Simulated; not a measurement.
# Barriers and T(E) in Si/CaF2/CoSi2, part 2 of 6

Is Si/CaF2/CoSi2 a contact for electrons or for holes? The semiconductor is Si diamond(111), undoped, with its far face capped by hydrogen, and the metal is CoSi2 fluorite(111), with CaF2 fluorite(111) between them (whole trilayers). After relaxation the nearest pair at the metal is Si–F at 3.82 Å, at a slant, too long for a bond. The common net has a side of 3.882 Å, which strains the semiconductor by +0.4 %, the layer between by -0.4 % and the metal by +2.4 %, against typed lattice constants near PBE's. The first steps treat the bulk crystals alone.

PBE DFT, plane waves, PAW files (the session's first sound run).

So far: The starting structure; The strained electrode, 6 atoms, electrode Si diamond(111).

### 3. Layer spacing of the electrode, 9 atoms, electrode CoSi2 fluorite(111)

System of this step: CoSi2. The structure is trigonal, space group R-3m (No. 166). The conventional cell has a = 3.882 Å, b = 3.882 Å, c = 9.126 Å, α = 90.00°, β = 90.00°, γ = 120.00°. Si has 4 Co at 2.28 to 2.37 Å nearest. Co has 8 Si at 2.28 to 2.37 Å nearest. Farther neighbours are not listed.

The electrode is held to the junction's net and relaxed along the normal; its spacing is used for the ideal lead layers.

input.yaml reads:

```yaml
crystal:
  lattice:
    - [3.882, 0.0, 0.0]
    - [-1.941, 3.3619106175, 0.0]
    - [0.0, 0.0, 9.1262035315]
  atoms:
    - { symbol: Si, position: [0.0, 0.0, 0.0] }
    - { symbol: Co, position: [0.3333333333, 0.6666666667, 0.0833333333] }
    - { symbol: Si, position: [0.6666666667, 0.3333333333, 0.1666666667] }
    - { symbol: Si, position: [0.3333333333, 0.6666666667, 0.3333333333] }
    - { symbol: Co, position: [0.6666666667, 0.3333333333, 0.4166666667] }
    - { symbol: Si, position: [0.0, 0.0, 0.5] }
    - { symbol: Si, position: [0.6666666667, 0.3333333333, 0.6666666667] }
    - { symbol: Co, position: [0.0, 0.0, 0.75] }
    - { symbol: Si, position: [0.3333333333, 0.6666666667, 0.8333333333] }
kpoints:
  mp_grid: { grid: [12, 12, 3] }
scf:
  occupations: { method: fermi_dirac, width: 0.1 }
  max_iter: 150
hamiltonian:
  xc: pbe
relax:
  f_tol: 0.01
  max_steps: 40
  cell: { fix: [a, b, angles] }
```

Command:

```bash
$ dft run input.yaml --threads 8 --pin off --max-ram 24576MiB --backend cpu --events-out ev --progress --plain --runs-dir out
```

Numbers of over 12 decimals in the logs are rounded to 6 here.

The program printed:

```text
[...]
Crystal: 9 atoms, lattice volume = 119.106 Å³
Basis set: ecut = 420 eV, 2359 PW (Γ), exchange–correlation on 54×54×128 points (8 copies of the dense FFT grid, shifted against one another)
Bands: 47, of which v1, the nominal top of the filled ones, is band 38 counted from 1 (37 counted from 0)
Symmetry: 36 space group operations
[...]
k-points: 50 of 432
[...]
SCF iter   1: F=—  HF=-19197.420016 eV  |F-HF|=—  |Δ(HF+E_count)|=         —  Δρ=3.60e-3  dr2=1.63e-2  ethr=1.77e-3  ⟨swp⟩=7.5  Hψ=9846  notcnv=0  defer=11
[...]
SCF iter   8: F=-19197.420877 eV  HF=-19197.420877 eV  |F-HF|=2.30e-8  |Δ(HF+E_count)|=   1.17e-7  Δρ=7.21e-6  dr2=3.64e-8  ethr=1.33e-10  ⟨swp⟩=3.9  Hψ=9845  notcnv=0
SCF 1 converged in 8 iterations: F = -19197.420877 eV  dr2 = 3.64e-8
[...]
relax step   1: F+E_penalty+E_count = -19197.42087650 eV  Δ(F+E_penalty+E_count) = +0.000e0 eV  max|allowed force component| = 4.016e-1 eV/Å  Δτ_max = 0.0000 Å  P = -4.749 GPa  Ω = 119.106 Å³  fix = [a, b, alpha, beta, gamma]  reactions: a -8.830, b -8.830 GPa  (8 SCF iters, dr2 threshold 1.00e-7 eV, accepted)
Crystal: 9 atoms, lattice volume = 119.202 Å³
[...]
SCF iter   6: F=-19197.447158 eV  HF=-19197.447158 eV  |F-HF|=2.18e-9  |Δ(HF+E_count)|=   2.79e-9  Δρ=2.27e-6  dr2=7.63e-9  ethr=8.32e-11  ⟨swp⟩=1.4  Hψ=7096  notcnv=0
SCF 2 converged in 6 iterations: F = -19197.447158 eV  dr2 = 7.63e-9
relax step   2: F+E_penalty+E_count = -19197.44715796 eV  Δ(F+E_penalty+E_count) = -2.628e-2 eV  max|allowed force component| = 2.430e-1 eV/Å  Δτ_max = 0.0128 Å  P = -5.022 GPa  Ω = 119.202 Å³  energy of the carried Pulay correction = -4.083e-5 eV  fix = [a, b, alpha, beta, gamma]  reactions: a -8.493, b -8.493 GPa  (6 SCF iters, dr2 threshold 9.00e-7 eV, accepted)
Crystal: 9 atoms, lattice volume = 119.159 Å³
[...]
SCF iter   6: F=-19197.462699 eV  HF=-19197.462699 eV  |F-HF|=1.19e-9  |Δ(HF+E_count)|=   1.09e-8  Δρ=2.71e-6  dr2=7.86e-9  ethr=8.71e-11  ⟨swp⟩=1.9  Hψ=7121  notcnv=0
SCF 3 converged in 6 iterations: F = -19197.462699 eV  dr2 = 7.86e-9
relax step   3: F+E_penalty+E_count = -19197.46269917 eV  Δ(F+E_penalty+E_count) = -1.554e-2 eV  max|allowed force component| = 6.298e-3 eV/Å  Δτ_max = 0.0213 Å  P = -5.079 GPa  Ω = 119.159 Å³  energy of the carried Pulay correction = -2.243e-5 eV  fix = [a, b, alpha, beta, gamma]  reactions: a -7.781, b -7.781 GPa  (6 SCF iters, dr2 threshold 9.00e-7 eV, accepted)
[...]
relax step   4: F+E_penalty+E_count = -19197.46276361 eV  Δ(F+E_penalty+E_count) = -6.444e-5 eV  max|allowed force component| = 3.054e-4 eV/Å  Δτ_max = 0.0001 Å  P = -5.196 GPa  Ω = 119.246 Å³  energy of the carried Pulay correction = -5.936e-5 eV  fix = [a, b, alpha, beta, gamma]  reactions: a -7.821, b -7.821 GPa  (6 SCF iters, dr2 threshold 2.64e-7 eV, accepted)
[...]
relax step   5: F+E_penalty+E_count = -19197.46275795 eV  Δ(F+E_penalty+E_count) = +5.663e-6 eV  max|allowed force component| = 1.119e-4 eV/Å  Δτ_max = 0.0001 Å  P = -5.224 GPa  Ω = 119.267 Å³  energy of the carried Pulay correction = -6.806e-5 eV  fix = [a, b, alpha, beta, gamma]  reactions: a -7.834, b -7.834 GPa  (6 SCF iters, dr2 threshold 6.93e-9 eV, accepted)
[...]
SCF iter   1: F=—  HF=-19197.462856 eV  |F-HF|=—  |Δ(HF+E_count)|=         —  Δρ=3.57e-6  dr2=3.99e-9  ethr=4.83e-6  ⟨swp⟩=2.8  Hψ=14405  notcnv=0
eigensolver tolerance schedule: the retry pair's looser diagonalisation over-reported the residual by 908144.45 of it (diagonalisation noise at an unbounded share of the residual, at the tolerance the schedule requests for it); recorded, not acted on — ethr = c·dr2/N_el stays at c = 1.0e-1
SCF iter   2: F=—  HF=-19197.462823 eV  |F-HF|=—  |Δ(HF+E_count)|=   3.21e-5  Δρ=4.69e-6  dr2=8.08e-9  ethr=5.31e-12  ⟨swp⟩=4.1  Hψ=7273  notcnv=0
[...]
SCF iter   8: F=-19197.462823 eV  HF=-19197.462823 eV  |F-HF|=0.00e0  |Δ(HF+E_count)|=  7.28e-12  Δρ=6.53e-9  dr2=2.83e-14  ethr=1.00e-12  ⟨swp⟩=1.0  Hψ=4903  notcnv=0
SCF 6 converged in 8 iterations: F = -19197.462823 eV  dr2 = 2.83e-14
relax step   6: F+E_penalty+E_count = -19197.46282347 eV  Δ(F+E_penalty+E_count) = -6.552e-5 eV  max|allowed force component| = 1.058e-4 eV/Å  Δτ_max = 0.0000 Å  P = -5.223 GPa  Ω = 119.267 Å³  fix = [a, b, alpha, beta, gamma]  reactions: a -7.834, b -7.834 GPa  stress off target by 7.72e-4 GPa on what of the cell is left free  SCF on the basis re-selected at this cell (its energy is not comparable with the rows above)  (8 SCF iters)
[...]
SCF converged after 8 iterations
Free energy (F): -19197.462823 eV
[...]
Internal energy: -19197.358782 eV  (E = F + TS)
E sigma→0 (E₀):  -19197.410803 eV
Entropy (-TS):   -0.104042 eV (-11.560 meV/atom)
Fermi energy:    12.331053 eV
[...]
--- Forces (eV/Å), atoms counted from 1 ---
  atom   1  Si    -0.00000000    -0.00000000     0.00010582
  atom   2  Co    -0.00000000     0.00000000     0.00000000
  atom   3  Si    -0.00000000     0.00000000    -0.00010582
  atom   4  Si    -0.00000000    -0.00000000     0.00010582
  atom   5  Co     0.00000000     0.00000000     0.00000000
  atom   6  Si     0.00000000     0.00000000    -0.00010582
  atom   7  Si    -0.00000000    -0.00000000     0.00010582
  atom   8  Co    -0.00000000    -0.00000000     0.00000000
  atom   9  Si     0.00000000     0.00000000    -0.00010582
  max |Σ_I F_I| component: 2.47e-17 eV/Å
--- Stress (GPa, compression-positive) ---
       -7.834366      -0.000000       0.000000
       -0.000000      -7.834366      -0.000000
        0.000000      -0.000000      -0.000772
  P = ⅓ Tr σ = -5.2232 GPa (-52.232 kbar)
--- Relaxed structure (5 steps of the walk, 5 accepted, 1 SCFs on fresh bases) ---
[...]
cell:  # Å, volume = 119.2668 Å³
    - [3.882000, 0, 0]
    - [-1.941000, 3.361911, 0]
    - [0, 0, 9.138562]
  atoms:
    - { symbol: Si, position: [6.455125731600787e-19, 0, 0.00370981] }
    - { symbol: Co, position: [0.333333, 0.666667, 0.083333] }
    - { symbol: Si, position: [0.666667, 0.333333, 0.162957] }
    - { symbol: Si, position: [0.333333, 0.666667, 0.337043] }
    - { symbol: Co, position: [0.666667, 0.333333, 0.416667] }
    - { symbol: Si, position: [-6.455125731600788e-19, 0, 0.496290] }
    - { symbol: Si, position: [0.666667, 0.333333, 0.670376] }
    - { symbol: Co, position: [0, 0, 0.75] }
    - { symbol: Si, position: [0.333333, 0.666667, 0.829624] }
```

Elapsed: 12 s, on 8 threads of Arm Neoverse V2, shared host; peak memory 0.73 GiB; 91 s of CPU time.

This run has no spin polarisation, although Co can carry a moment.

Relaxation path:

```tsv
step	energy less that of the first step (eV)	largest force component (eV/Å)	pressure (GPa)	volume (Å³)
1	0.0000	0.4016	-4.75	119.11
2	-0.0263	0.2430	-5.02	119.20
3	-0.0418	0.0063	-5.08	119.16
4	-0.0419	0.0003	-5.20	119.25
5	-0.0419	0.0001	-5.22	119.27
6*	-0.0419	0.0001	-5.22	119.27
```

Relaxation steps marked * repeat the geometry before them on a plane-wave basis chosen anew for their cell, so energy and pressure can jump there.

Forces are held to the 36 operations that the run works with; a distortion that breaks them can't arise in this run.

```tsv
conventional cell, symmetrised	before	after	change
a (Å)	3.882	3.882	+0.0 %
b (Å)	3.882	3.882	+0.0 %
c (Å)	9.126	9.139	+0.1 %
volume (Å³/atom)	13.23	13.25	+0.1 %
```

The atoms that moved most (Å, as changes of fractional coordinates times the final cell):

```tsv
atom	dx	dy	dz	length
Si4	0.000	0.000	0.034	0.034
Si7	0.000	0.000	0.034	0.034
Si1	0.000	0.000	0.034	0.034
Si3	0.000	0.000	-0.034	0.034
Si6	0.000	0.000	-0.034	0.034
Si9	0.000	0.000	-0.034	0.034
```

Numbers from this step:

```
free energy  : -19197.4628 eV
Fermi energy : 12.33 eV
pressure     : -5.223 GPa
```

The relaxation ends with a largest force component of 1.1e-4 eV/Å.

(Continued in part 3 of 6.)

[Logs are printed without paths, hosts, clocks, repeated set-up lines and the standing remarks that a program may print on its own settings, such as how far it seeks lower states.]

[Hosts, paths, dates, database ids (printed as entryN), source tags and the programs' standing remarks are cut or masked in the printed files.]
